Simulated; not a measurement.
# Dielectric response of LiF (110) films, part 2 of 4

How well do thin rocksalt LiF (110) films screen a perpendicular field?

Plane-wave DFT, PBEsol, built-in PAW (set soft_1); PAW set soft_1 (the session's first sound run).

So far. Step 2 (Relaxing the film, 10 atoms, units 5): The gap is 6.19 eV, with the valence edge 7.15 eV and the conduction edge 0.96 eV under the upper vacuum level.

## 3. Single point on the relaxed film, 10 atoms, units 5

The film was relaxed beforehand; a single point on the relaxed positions gives its levels and potential.

The input, input.yaml:

```yaml
crystal:
  lattice:
    - [2.84964033, 0.0, 0.0]
    - [0.0, 4.03, 0.0]
    - [0.0, 0.0, 23.6992806564]
  atoms:
    - { symbol: Li, position: [0.5, 0.5, 0.3876061969] }
    - { symbol: F, position: [0.5, 0.0, 0.3825743823] }
    - { symbol: Li, position: [0.0, 0.0, 0.4370066013] }
    - { symbol: F, position: [0.0, 0.5, 0.4393532518] }
    - { symbol: Li, position: [0.5, 0.5, 0.500000001] }
    - { symbol: F, position: [0.5, 0.0, 0.499999996] }
    - { symbol: Li, position: [0.0, 0.0, 0.5629934006] }
    - { symbol: F, position: [0.0, 0.5, 0.5606467452] }
    - { symbol: Li, position: [0.5, 0.5, 0.6123938057] }
    - { symbol: F, position: [0.5, 0.0, 0.6174256191] }
kpoints:
  mp_grid: { grid: [10, 6, 1] }
hamiltonian:
  xc: pbesol
  pseudopotentials: { kind: paw, paw: { folder: soft_1 }, xc_functional: pbe }
scf:
  occupations: { method: fixed }
  convergence: { dr2_threshold: 1.0e-09 }
efield:
  axis: 3
  dipole_correction: true
  ramp_position: 0.97
  ramp_width: 0.06
output:
  eigenvalues: true
  write_potential: true
  write_density: true
  volumetric_format: npy
```

Started as:

```console
> dft run input.yaml --threads 4 --pin off --max-ram 8192MiB --backend cpu --events-out ev --progress --plain --runs-dir out
```

Numbers of over 12 decimals in the logs are rounded to 6 here.

The program printed:

```text
[...]
Crystal: 10 atoms, lattice volume = 272.164 Å³
Basis set: ecut = 420 eV, 5335 PW (Γ)
Bands: 35, of which v1, the nominal top of the filled ones, is band 25 counted from 1 (24 counted from 0)
Symmetry: 4 space group operations
k-points: 24 of 60
[...]
SCF iter   1: F=—  HF=-5035.333256 eV  |F-HF|=—  |Δ(HF+E_count)|=         —  Δρ=5.95e-2  dr2=1.08e1  ethr=3.10e-3  p=0.000 e·Å  D=5.36e-15 V/Å  ΔV_dip=-0.00 eV  dr2_dipole=6.43e-11  V_vac-E_F(+/−)=14.90/14.90 eV  ⟨swp⟩=5.6  Hψ=3400  notcnv=0  defer=179
[...]
SCF iter  11: F=-5031.608616 eV  HF=-5031.608616 eV  |F-HF|=1.00e-10  |Δ(HF+E_count)|=   1.19e-9  Δρ=3.45e-7  dr2=1.92e-10  ethr=2.00e-12  p=-0.000 e·Å  D=-3.42e-8 V/Å  ΔV_dip=0.00 eV  dr2_dipole=4.83e-14  V_vac-E_F(+/−)=7.15/7.15 eV  ⟨swp⟩=15.5  Hψ=4622  notcnv=0
SCF 1 converged in 11 iterations: F = -5031.608616 eV  dr2 = 1.92e-10
[...]
SCF converged after 11 iterations
Free energy (F): -5031.608616 eV
[...]
Internal energy: -5031.608616 eV  (E = F + TS)
E sigma→0 (E₀):  -5031.608616 eV
Fermi energy:    -4.522519 eV
Dipole field:    D = 0.000000 V/Å  (p = 0.000000 e·Å, saw-weighted, corrected)
Work function:   Φ+ = 7.1479 eV   Φ− = 7.1479 eV
[...]
--- Band table (eV; the first three rows and the last of 24) ---
  k-point 0: bands = [... 21 lower, -5.1518, -5.0424, -4.5226, -4.5225, 1.6674, 1.7180, 2.7454, 3.3060, ... 6 higher]
  k-point 1: bands = [... 21 lower, -5.1779, -5.0352, -4.5348, -4.5301, 1.9110, 1.9480, 3.0020, 3.5533, ... 6 higher]
  k-point 2: bands = [... 21 lower, -5.1810, -5.0425, -4.5602, -4.5430, 2.5954, 2.6136, 3.7617, 4.2760, ... 6 higher]
  k-point 23: bands = [... 21 lower, -5.3218, -5.3190, -5.2913, -4.7985, 4.7425, 5.3515, 6.2933, 7.5692, ... 6 higher]
```

It took 8.1 s on 4 threads of Arm Neoverse V1, shared host; peak memory 0.58 GiB; 31 s of CPU time.

The column dr2 measures how far the density is from self-consistency, as an energy; F and HF (Harris–Foulkes) agree once it is small.

Numbers from this step:

- dipole along the normal: 3.30e-7 e·Å
- electron affinity, upper face: 0.9581 eV

Running mean over 1.425 Å of the planar mean; the ramp of the sawtooth is left out. Table of electron's electrostatic potential energy less the highest filled level by z:

```tsv
z (Å)	electron's electrostatic potential energy less the highest filled level (eV)
3	7.15
4	7.15
5	7.15
6	7.15
7	7.11
8	5.96
9	0.292
10	-0.989
11	0.102
12	0.0426
13	-0.0707
14	-1.09
15	1.55
16	6.80
17	7.13
18	7.15
19	7.15
20	7.15
```

The gap is 6.19 eV, with the valence edge 7.15 eV and the conduction edge 0.96 eV under the upper vacuum level.

## 4. Single point, 10 atoms, units 5, field 0.1 V/Å

A sawtooth potential applies the field, turning back in the middle of the vacuum. With the dipole correction the typed value is the field outside the slab. The induced dipole is small, so the SCF threshold is tight.

input.yaml: that of step 3 with these lines changed.

```diff
@@ -23,3 +23,3 @@
   occupations: { method: fixed }
-  convergence: { dr2_threshold: 1.0e-09 }
+  convergence: { dr2_threshold: 1.0e-10 }
 efield:
@@ -27,6 +27,6 @@
   dipole_correction: true
-  ramp_position: 0.97
-  ramp_width: 0.06
+  ramp_position: 0.9491
+  ramp_width: 0.1018
+  amplitude: 0.1
 output:
-  eigenvalues: true
   write_potential: true
```

The program printed:

```text
[...]
Crystal: 10 atoms, lattice volume = 272.164 Å³
Basis set: ecut = 420 eV, 5335 PW (Γ)
Bands: 35, of which v1, the nominal top of the filled ones, is band 25 counted from 1 (24 counted from 0)
Symmetry: 4 space group operations
k-points: 24 of 60
[...]
SCF iter   1: F=—  HF=-5035.335555 eV  |F-HF|=—  |Δ(HF+E_count)|=         —  Δρ=5.95e-2  dr2=1.08e1  ethr=3.10e-3  p=0.053 e·Å  D=3.53e-2 V/Å  ΔV_dip=-0.84 eV  dr2_dipole=8.63e-4  V_vac-E_F(+/−)=15.47/14.25 eV  ⟨swp⟩=5.6  Hψ=3396  notcnv=0  defer=180
[...]
SCF iter  12: F=-5031.609905 eV  HF=-5031.609905 eV  |F-HF|=2.73e-12  |Δ(HF+E_count)|=  6.82e-11  Δρ=6.89e-8  dr2=5.07e-12  ethr=1.00e-12  p=0.026 e·Å  D=1.71e-2 V/Å  ΔV_dip=-0.41 eV  dr2_dipole=1.84e-14  V_vac-E_F(+/−)=7.81/6.16 eV  ⟨swp⟩=16.3  Hψ=4773  notcnv=0
SCF 1 converged in 12 iterations: F = -5031.609905 eV  dr2 = 5.07e-12
[...]
SCF converged after 12 iterations
[...]
Free energy (F): -5031.609905 eV
[...]
Internal energy: -5031.609905 eV  (E = F + TS)
E sigma→0 (E₀):  -5031.609905 eV
Fermi energy:    -4.391684 eV
Dipole field:    D = 0.017142 V/Å  (p = 0.025782 e·Å, saw-weighted, corrected)
Work function:   not extracted (applied field tilts the vacuum); planar V_es + V_field profile in the machine report
[...]
--- Band table (eV; the first three rows and the last of 24) ---
  k-point 0: bands = [... 21 lower, -5.1520, -5.0094, -4.6539, -4.3917, 1.4030, 1.9622, 2.4210, 3.4877, ... 6 higher]
  k-point 1: bands = [... 21 lower, -5.1782, -4.9952, -4.6639, -4.4013, 1.6418, 2.1980, 2.6746, 3.7362, ... 6 higher]
  k-point 2: bands = [... 21 lower, -5.2206, -4.9775, -4.6832, -4.4200, 2.3260, 2.8670, 3.4231, 4.4561, ... 6 higher]
  k-point 23: bands = [... 21 lower, -5.3942, -5.3398, -5.1793, -4.7745, 4.7128, 5.3767, 6.2881, 7.3723, ... 6 higher]
```

Run time: 8.4 s. Hardware: 4 threads; peak memory 0.57 GiB.

This step gave:

| Property | Result |
| --- | --- |
| gap on the k-mesh | 5.795 eV |
| dipole along the normal | 0.02578 e·Å |

The dipole is 0.0258 e·Å, and the gap on the mesh 5.795 eV.

## 5. Atoms held, 10 atoms, units 5, field -0.1 V/Å

input.yaml: that of step 4 with these lines changed.

```diff
@@ -29,3 +29,3 @@
   ramp_width: 0.1018
-  amplitude: 0.1
+  amplitude: -0.1
 output:
```

The program printed:

```text
[...]
Crystal: 10 atoms, lattice volume = 272.164 Å³
Basis set: ecut = 420 eV, 5335 PW (Γ)
Bands: 35, of which v1, the nominal top of the filled ones, is band 25 counted from 1 (24 counted from 0)
Symmetry: 4 space group operations
k-points: 24 of 60
[...]
k-point 0: bands = [... 21 lower, -5.1520, -5.0094, -4.6539, -4.3917, 1.4030, 1.9622, 2.4210, 3.4877, ... 6 higher]
  k-point 1: bands = [... 21 lower, -5.1782, -4.9952, -4.6639, -4.4013, 1.6417, 2.1980, 2.6746, 3.7362, ... 6 higher]
  k-point 2: bands = [... 21 lower, -5.2206, -4.9775, -4.6832, -4.4200, 2.3260, 2.8670, 3.4231, 4.4561, ... 6 higher]
  k-point 23: bands = [... 21 lower, -5.3942, -5.3398, -5.1793, -4.7745, 4.7128, 5.3767, 6.2881, 7.3723, ... 6 higher]
[key lines of the parts left out:]
SCF converged after 12 iterations
Free energy (F): -5031.609905 eV
Fermi energy:    -4.391683 eV
Dipole field:    D = -0.017142 V/Å  (p = -0.025782 e·Å, saw-weighted, corrected)
```

The job ended after 8.4 s (4 threads; peak memory 0.54 GiB; 32 s of CPU time).

The dipole is -0.0258 e·Å, and the gap on the mesh 5.795 eV.

## 6. Response with the atoms held, 10 atoms, units 5

This step: plane-wave DFT, PBEsol, built-in PAW (set soft_1); response to a field along the normal, atoms held; PAW set soft_1.

The two fields give this film's response with the atoms held: the electronic part.

Numbers from this step:

```yaml
equivalent_conductor_thickness_p_eps_0ae: 4.062 Å
distance_between_the_outer_atoms: 5.566 Å
thickness: 7.124 Å
```

Local field over the applied field, running mean. From the potentials at -0.1 and 0.1 V/Å; running mean over 1.425 Å, taken twice. Local field over applied field against z:

```tsv
z (Å)	local field over applied field
4.15	1.000
4.59	1.000
5.04	1.000
5.33	0.999
5.78	0.997
6.22	0.991
6.67	0.976
7.11	0.941
7.41	0.898
7.85	0.803
8.29	0.681
8.74	0.562
9.18	0.480
9.63	0.448
9.92	0.449
10.37	0.464
10.81	0.478
11.26	0.483
11.70	0.483
12.00	0.483
12.44	0.483
12.89	0.478
13.33	0.464
13.78	0.449
14.07	0.448
14.52	0.480
14.96	0.562
15.40	0.681
15.85	0.803
16.29	0.898
16.59	0.941
17.03	0.976
17.48	0.991
17.92	0.997
18.37	0.999
18.66	1.000
19.11	1.000
19.55	1.000
```

The induced electron density oscillates, so the rows of the table below give means over windows of 0.5 Å about each position, cut where the curve ends. Its maxima inside the range that stand out by 2 % of the span (Å: e/Å³ per V/Å): 8.44: 0.00265, 9.18: 0.00129, 9.92: -4.2e-4, 10.66: 1.1e-4, 11.26: 4.2e-4, 12.00: 3.4e-4, 12.74: 1.5e-4, 13.48: 8.0e-4, 14.07: 6.0e-4, 14.81: -6.2e-4. Its minima: 8.89: 6.2e-4, 9.63: -6.0e-4, 10.22: -8.0e-4, 10.96: -1.5e-4, 11.70: -3.4e-4, 12.44: -4.2e-4, 13.03: -1.1e-4, 13.78: 4.2e-4, 14.52: -0.00129, 15.26: -0.00265.

Electrons, planar mean, per unit field. The induced electron density by z; means over each step:

```tsv
z (Å)	induced electron density (e/Å³ per V/Å)
4.5	6.8e-7
5.0	2.5e-6
5.5	9.0e-6
6.0	3.1e-5
6.5	1.0e-4
7.0	3.1e-4
7.5	8.8e-4
8.0	0.00196
8.5	0.00225
9.0	9.6e-4
9.5	-9.0e-5
10.0	-5.6e-4
10.5	-2.3e-4
11.0	3.3e-5
11.5	9.2e-5
12.0	4.2e-5
12.5	-2.0e-4
13.0	6.2e-5
13.5	5.7e-4
14.0	4.6e-4
14.5	-7.8e-4
15.0	-0.00157
15.5	-0.00236
16.0	-0.00125
16.5	-4.8e-4
17.0	-1.6e-4
17.5	-5.1e-5
18.0	-1.5e-5
18.5	-4.2e-6
19.0	-1.2e-6
19.5	-3.8e-7
```

By hand: between -0.1 and 0.1 V/Å the dipole changes by 0.05156 e·Å, a slope of 0.2578 e·Å²/V. A perfect conductor of thickness t has p = ε₀AEt, so t = 180.95 × 0.2578 / 11.484 = 4.06 Å (e/ε₀ = 180.95 V·Å, A in Å²).

The induced dipole is that of a conductor 4.06 Å thick.

## 7. Field on, atoms free, 10 atoms, field 0.05 V/Å

This step: plane-wave DFT, PBEsol, built-in PAW (set soft_1); PAW set soft_1.

Now the atoms may follow the field. A weak field makes forces of meV/Å to tens of meV/Å, so the force tolerance is set well below the usual one.

input.yaml: that of step 5 with these lines changed.

```diff
@@ -27,5 +27,8 @@
   dipole_correction: true
-  ramp_position: 0.9491
-  ramp_width: 0.1018
-  amplitude: -0.1
+  ramp_position: 0.97
+  ramp_width: 0.06
+  amplitude: 0.05
+relax:
+  f_tol: 0.0006
+  max_steps: 70
 output:
```

The program printed:

```text
[...]
Crystal: 10 atoms, lattice volume = 272.164 Å³
Basis set: ecut = 420 eV, 5335 PW (Γ), exchange–correlation on 40×54×320 points (8 copies of the dense FFT grid, shifted against one another)
Bands: 35, of which v1, the nominal top of the filled ones, is band 25 counted from 1 (24 counted from 0)
Symmetry: 4 space group operations
k-points: 24 of 60
[...]
SCF iter   1: F=—  HF=-5035.333717 eV  |F-HF|=—  |Δ(HF+E_count)|=         —  Δρ=5.95e-2  dr2=1.08e1  ethr=3.10e-3  p=0.027 e·Å  D=1.76e-2 V/Å  ΔV_dip=-0.42 eV  dr2_dipole=2.16e-4  V_vac-E_F(+/−)=15.21/14.55 eV  ⟨swp⟩=5.6  Hψ=3401  notcnv=0  defer=179
[...]
SCF iter  12: F=-5031.608765 eV  HF=-5031.608765 eV  |F-HF|=4.55e-12  |Δ(HF+E_count)|=  3.18e-11  Δρ=7.16e-8  dr2=5.31e-12  ethr=1.00e-12  p=0.013 e·Å  D=8.57e-3 V/Å  ΔV_dip=-0.20 eV  dr2_dipole=1.42e-14  V_vac-E_F(+/−)=7.51/6.63 eV  ⟨swp⟩=7.0  Hψ=3693  notcnv=0
SCF 1 converged in 12 iterations: F = -5031.608765 eV  dr2 = 5.31e-12
[...]
relax step   1: F+E_penalty+E_count = -5031.60876512 eV  Δ(F+E_penalty+E_count) = +0.000e0 eV  max|allowed force component| = 2.749e-2 eV/Å  Δτ_max = 0.0000 Å  (12 SCF iters, accepted)
[...]
SCF iter   7: F=-5031.608940 eV  HF=-5031.608940 eV  |F-HF|=1.09e-11  |Δ(HF+E_count)|=  4.23e-10  Δρ=1.41e-7  dr2=1.64e-11  ethr=1.00e-12  p=0.018 e·Å  D=1.19e-2 V/Å  ΔV_dip=-0.28 eV  dr2_dipole=2.53e-14  V_vac-E_F(+/−)=7.49/6.69 eV  ⟨swp⟩=6.7  Hψ=3672  notcnv=0
SCF 2 converged in 7 iterations: F = -5031.608940 eV  dr2 = 1.64e-11
relax step   2: F+E_penalty+E_count = -5031.60893995 eV  Δ(F+E_penalty+E_count) = -1.748e-4 eV  max|allowed force component| = 1.740e-2 eV/Å  Δτ_max = 0.0022 Å  (7 SCF iters, accepted)
SCF iter   1: F=—  HF=-5031.609016 eV  |F-HF|=—  |Δ(HF+E_count)|=         —  Δρ=6.06e-5  dr2=5.64e-5  ethr=3.83e-7  p=0.018 e·Å  D=1.19e-2 V/Å  ΔV_dip=-0.28 eV  dr2_dipole=2.34e-5  V_vac-E_F(+/−)=7.50/6.70 eV  ⟨swp⟩=2.9  Hψ=1661  notcnv=0  defer=192
[...]
SCF iter   7: F=-5031.609000 eV  HF=-5031.609000 eV  |F-HF|=1.46e-11  |Δ(HF+E_count)|=  6.64e-11  Δρ=1.10e-7  dr2=9.56e-12  ethr=1.00e-12  p=0.022 e·Å  D=1.47e-2 V/Å  ΔV_dip=-0.35 eV  dr2_dipole=3.95e-13  V_vac-E_F(+/−)=7.49/6.75 eV  ⟨swp⟩=6.0  Hψ=3551  notcnv=0
SCF 3 converged in 7 iterations: F = -5031.609000 eV  dr2 = 9.56e-12
relax step   3: F+E_penalty+E_count = -5031.60900013 eV  Δ(F+E_penalty+E_count) = -6.018e-5 eV  max|allowed force component| = 2.608e-3 eV/Å  Δτ_max = 0.0010 Å  (7 SCF iters, accepted)
SCF iter   1: F=—  HF=-5031.608985 eV  |F-HF|=—  |Δ(HF+E_count)|=         —  Δρ=1.24e-5  dr2=1.05e-6  ethr=8.41e-8  p=0.022 e·Å  D=1.47e-2 V/Å  ΔV_dip=-0.35 eV  dr2_dipole=1.58e-7  V_vac-E_F(+/−)=7.49/6.75 eV  ⟨swp⟩=2.3  Hψ=1483  notcnv=0  defer=136
[...]
SCF iter   5: F=-5031.609002 eV  HF=-5031.609002 eV  |F-HF|=9.09e-13  |Δ(HF+E_count)|=  4.55e-12  Δρ=1.71e-7  dr2=2.77e-11  ethr=1.00e-12  p=0.022 e·Å  D=1.49e-2 V/Å  ΔV_dip=-0.35 eV  dr2_dipole=9.85e-14  V_vac-E_F(+/−)=7.49/6.76 eV  ⟨swp⟩=4.9  Hψ=4277  notcnv=0
SCF 4 converged in 5 iterations: F = -5031.609002 eV  dr2 = 2.77e-11
relax step   4: F+E_penalty+E_count = -5031.60900180 eV  Δ(F+E_penalty+E_count) = -1.670e-6 eV  max|allowed force component| = 4.581e-4 eV/Å  Δτ_max = 0.0004 Å  (5 SCF iters, accepted)
NSCF: frozen V_eff on 24 k-points
[...]
SCF converged after 5 iterations
[...]
Free energy (F): -5031.609002 eV
[...]
Internal energy: -5031.609002 eV  (E = F + TS)
E sigma→0 (E₀):  -5031.609002 eV
Fermi energy:    -4.512096 eV
Dipole field:    D = 0.014857 V/Å  (p = 0.022346 e·Å, saw-weighted, corrected)
Work function:   not extracted (applied field tilts the vacuum); planar V_es + V_field profile in the machine report
[...]
--- Forces (eV/Å), atoms counted from 1 ---
  atom   1  Li     0.00000000     0.00000000    -0.00027057
  atom   2  F      0.00000000     0.00000000    -0.00006291
  atom   3  Li     0.00000000     0.00000000     0.00045788
  atom   4  F      0.00000000     0.00000000     0.00006243
  atom   5  Li     0.00000000     0.00000000    -0.00031436
  atom   6  F      0.00000000     0.00000000    -0.00002233
  atom   7  Li     0.00000000     0.00000000     0.00036620
  atom   8  F      0.00000000     0.00000000    -0.00002799
  atom   9  Li     0.00000000     0.00000000    -0.00017725
  atom  10  F      0.00000000     0.00000000    -0.00001374
  max |Σ_I F_I| component: 2.65e-6 eV/Å
--- Band table (eV; the first three rows and the last of 24) ---
  k-point 0: bands = [... 21 lower, -5.1549, -5.0430, -4.5325, -4.5121, 1.6171, 1.7651, 2.6937, 3.3761, ... 6 higher]
  k-point 1: bands = [... 21 lower, -5.1809, -5.0356, -4.5425, -4.5218, 1.8569, 1.9993, 2.9493, 3.6239, ... 6 higher]
  k-point 2: bands = [... 21 lower, -5.1824, -5.0422, -4.5644, -4.5382, 2.5388, 2.6688, 3.7054, 4.3476, ... 6 higher]
  k-point 23: bands = [... 21 lower, -5.3274, -5.3191, -5.2858, -4.7992, 4.7422, 5.3533, 6.2903, 7.5634, ... 6 higher]
--- Relaxed structure (4 steps of the walk, 4 accepted, 0 SCFs on fresh bases) ---
  F+E_penalty+E_count = -5031.60900180 eV   max|allowed force component| = 4.581e-4 eV/Å
  atoms:
    - { symbol: Li, position: [0.5, 0.500000, 0.387719] }
    - { symbol: F, position: [0.5, 0.0, 0.382443] }
    - { symbol: Li, position: [0.0, 0.0, 0.437035] }
    - { symbol: F, position: [0.0, 0.500000, 0.439324] }
    - { symbol: Li, position: [0.5, 0.500000, 0.500112] }
    - { symbol: F, position: [0.5, 0.0, 0.499887] }
    - { symbol: Li, position: [0.0, 0.0, 0.563016] }
    - { symbol: F, position: [0.0, 0.500000, 0.560637] }
    - { symbol: Li, position: [0.5, 0.500000, 0.612512] }
    - { symbol: F, position: [0.5, 0.0, 0.617316] }
```

Run time: 19 s. Hardware: 4 threads; peak memory 0.51 GiB.

Hardly anything moved in the relaxation; the energy changed by under 0.2 meV an atom.

This step gave:

* gap on the k-mesh: 6.129 eV
* dipole along the normal: 0.02235 e·Å

The relaxation took 4 steps and lowered the energy by 2.4e-4 eV; the largest force on the free atoms ends at 4.6e-4 eV/Å.

The dipole is 0.0223 e·Å, and the gap on the mesh 6.129 eV.

## 8. Field on, atoms free, 10 atoms, field -0.05 V/Å

The opposite sign, again from the field-free geometry; the difference of the two cancels what relaxes without a field.

input.yaml: that of step 7 with these lines changed.

```diff
@@ -29,3 +29,3 @@
   ramp_width: 0.06
-  amplitude: 0.05
+  amplitude: -0.05
 relax:
```

The program printed:

```text
[...]
Crystal: 10 atoms, lattice volume = 272.164 Å³
Basis set: ecut = 420 eV, 5335 PW (Γ), exchange–correlation on 40×54×320 points (8 copies of the dense FFT grid, shifted against one another)
Bands: 35, of which v1, the nominal top of the filled ones, is band 25 counted from 1 (24 counted from 0)
Symmetry: 4 space group operations
k-points: 24 of 60
[...]
- { symbol: F, position: [0.5, 0.0, 0.382684] }
    - { symbol: Li, position: [0.0, 0.0, 0.436984] }
    - { symbol: F, position: [0.0, 0.500000, 0.439363] }
    - { symbol: Li, position: [0.5, 0.500000, 0.499888] }
    - { symbol: F, position: [0.5, 0.0, 0.500113] }
    - { symbol: Li, position: [0.0, 0.0, 0.562965] }
    - { symbol: F, position: [0.0, 0.500000, 0.560676] }
    - { symbol: Li, position: [0.5, 0.500000, 0.612281] }
    - { symbol: F, position: [0.5, 0.0, 0.617557] }
[key lines of the parts left out:]
SCF converged after 5 iterations
Free energy (F): -5031.609002 eV
Fermi energy:    -4.512096 eV
Dipole field:    D = -0.014857 V/Å  (p = -0.022346 e·Å, saw-weighted, corrected)
```

Elapsed: 19 s, on 4 threads; peak memory 0.51 GiB.

Hardly anything moved in the relaxation; the energy changed by under 0.2 meV an atom.

The relaxation took 4 steps and lowered the energy by 2.4e-4 eV; the largest force on the free atoms ends at 4.6e-4 eV/Å.

The dipole is -0.0223 e·Å, and the gap on the mesh 6.129 eV.

## 9. Response with the atoms relaxed, 10 atoms, units 5

This step: plane-wave DFT, PBEsol, built-in PAW (set soft_1); response to a field along the normal, atoms relaxed; PAW set soft_1.

The two relaxed runs give the static response.

This step gave:

```yaml
equivalent_conductor_thickness_p_eps_0ae: 7.042 Å
```

Local field over the applied field, running mean. From the potentials at -0.05 and 0.05 V/Å; running mean over 1.425 Å, taken twice. Table of local field over applied field by z:

z (Å), local field over applied field and a bar:
```
      4.5      1.000 ##############################
      5.0      1.000 ##############################
      5.5      0.999 ##############################
      6.0      0.995 ##############################
      6.5      0.980 #############################
      7.0      0.912 ###########################
      7.5      0.731 ######################
      8.0      0.541 ################
      8.5      0.345 ##########
      9.0      0.201 #####
      9.5      0.057 #
     10.0      0.032 
     10.5      0.074 #
     11.0      0.129 ###
     11.5      0.137 ###
     12.0      0.138 ###
     12.5      0.135 ###
     13.0      0.101 ##
     13.5      0.039 
     14.0      0.035 
     14.5      0.132 ###
     15.0      0.295 ########
     15.5      0.455 #############
     16.0      0.659 ###################
     16.5      0.843 #########################
     17.0      0.966 #############################
     17.5      0.991 ##############################
     18.0      0.997 ##############################
     18.5      0.999 ##############################
     19.0      1.000 ##############################
     19.5      1.000 ##############################
```

The induced dipole is that of a conductor 7.04 Å thick.

(Part 2 of 4 ends here.)

[Logs are printed without paths, hosts, clocks, repeated set-up lines and the standing remarks that a program may print on its own settings, such as how far it seeks lower states.]

[Hosts, paths, dates, database ids (printed as entryN), source tags and the programs' standing remarks are cut or masked in the printed files.]

[Maps of the electrostatic potential energy from the program leave out the sawtooth potential of an applied field or a dipole correction, so their vacuum need not be flat; planar profiles and work functions include it.]
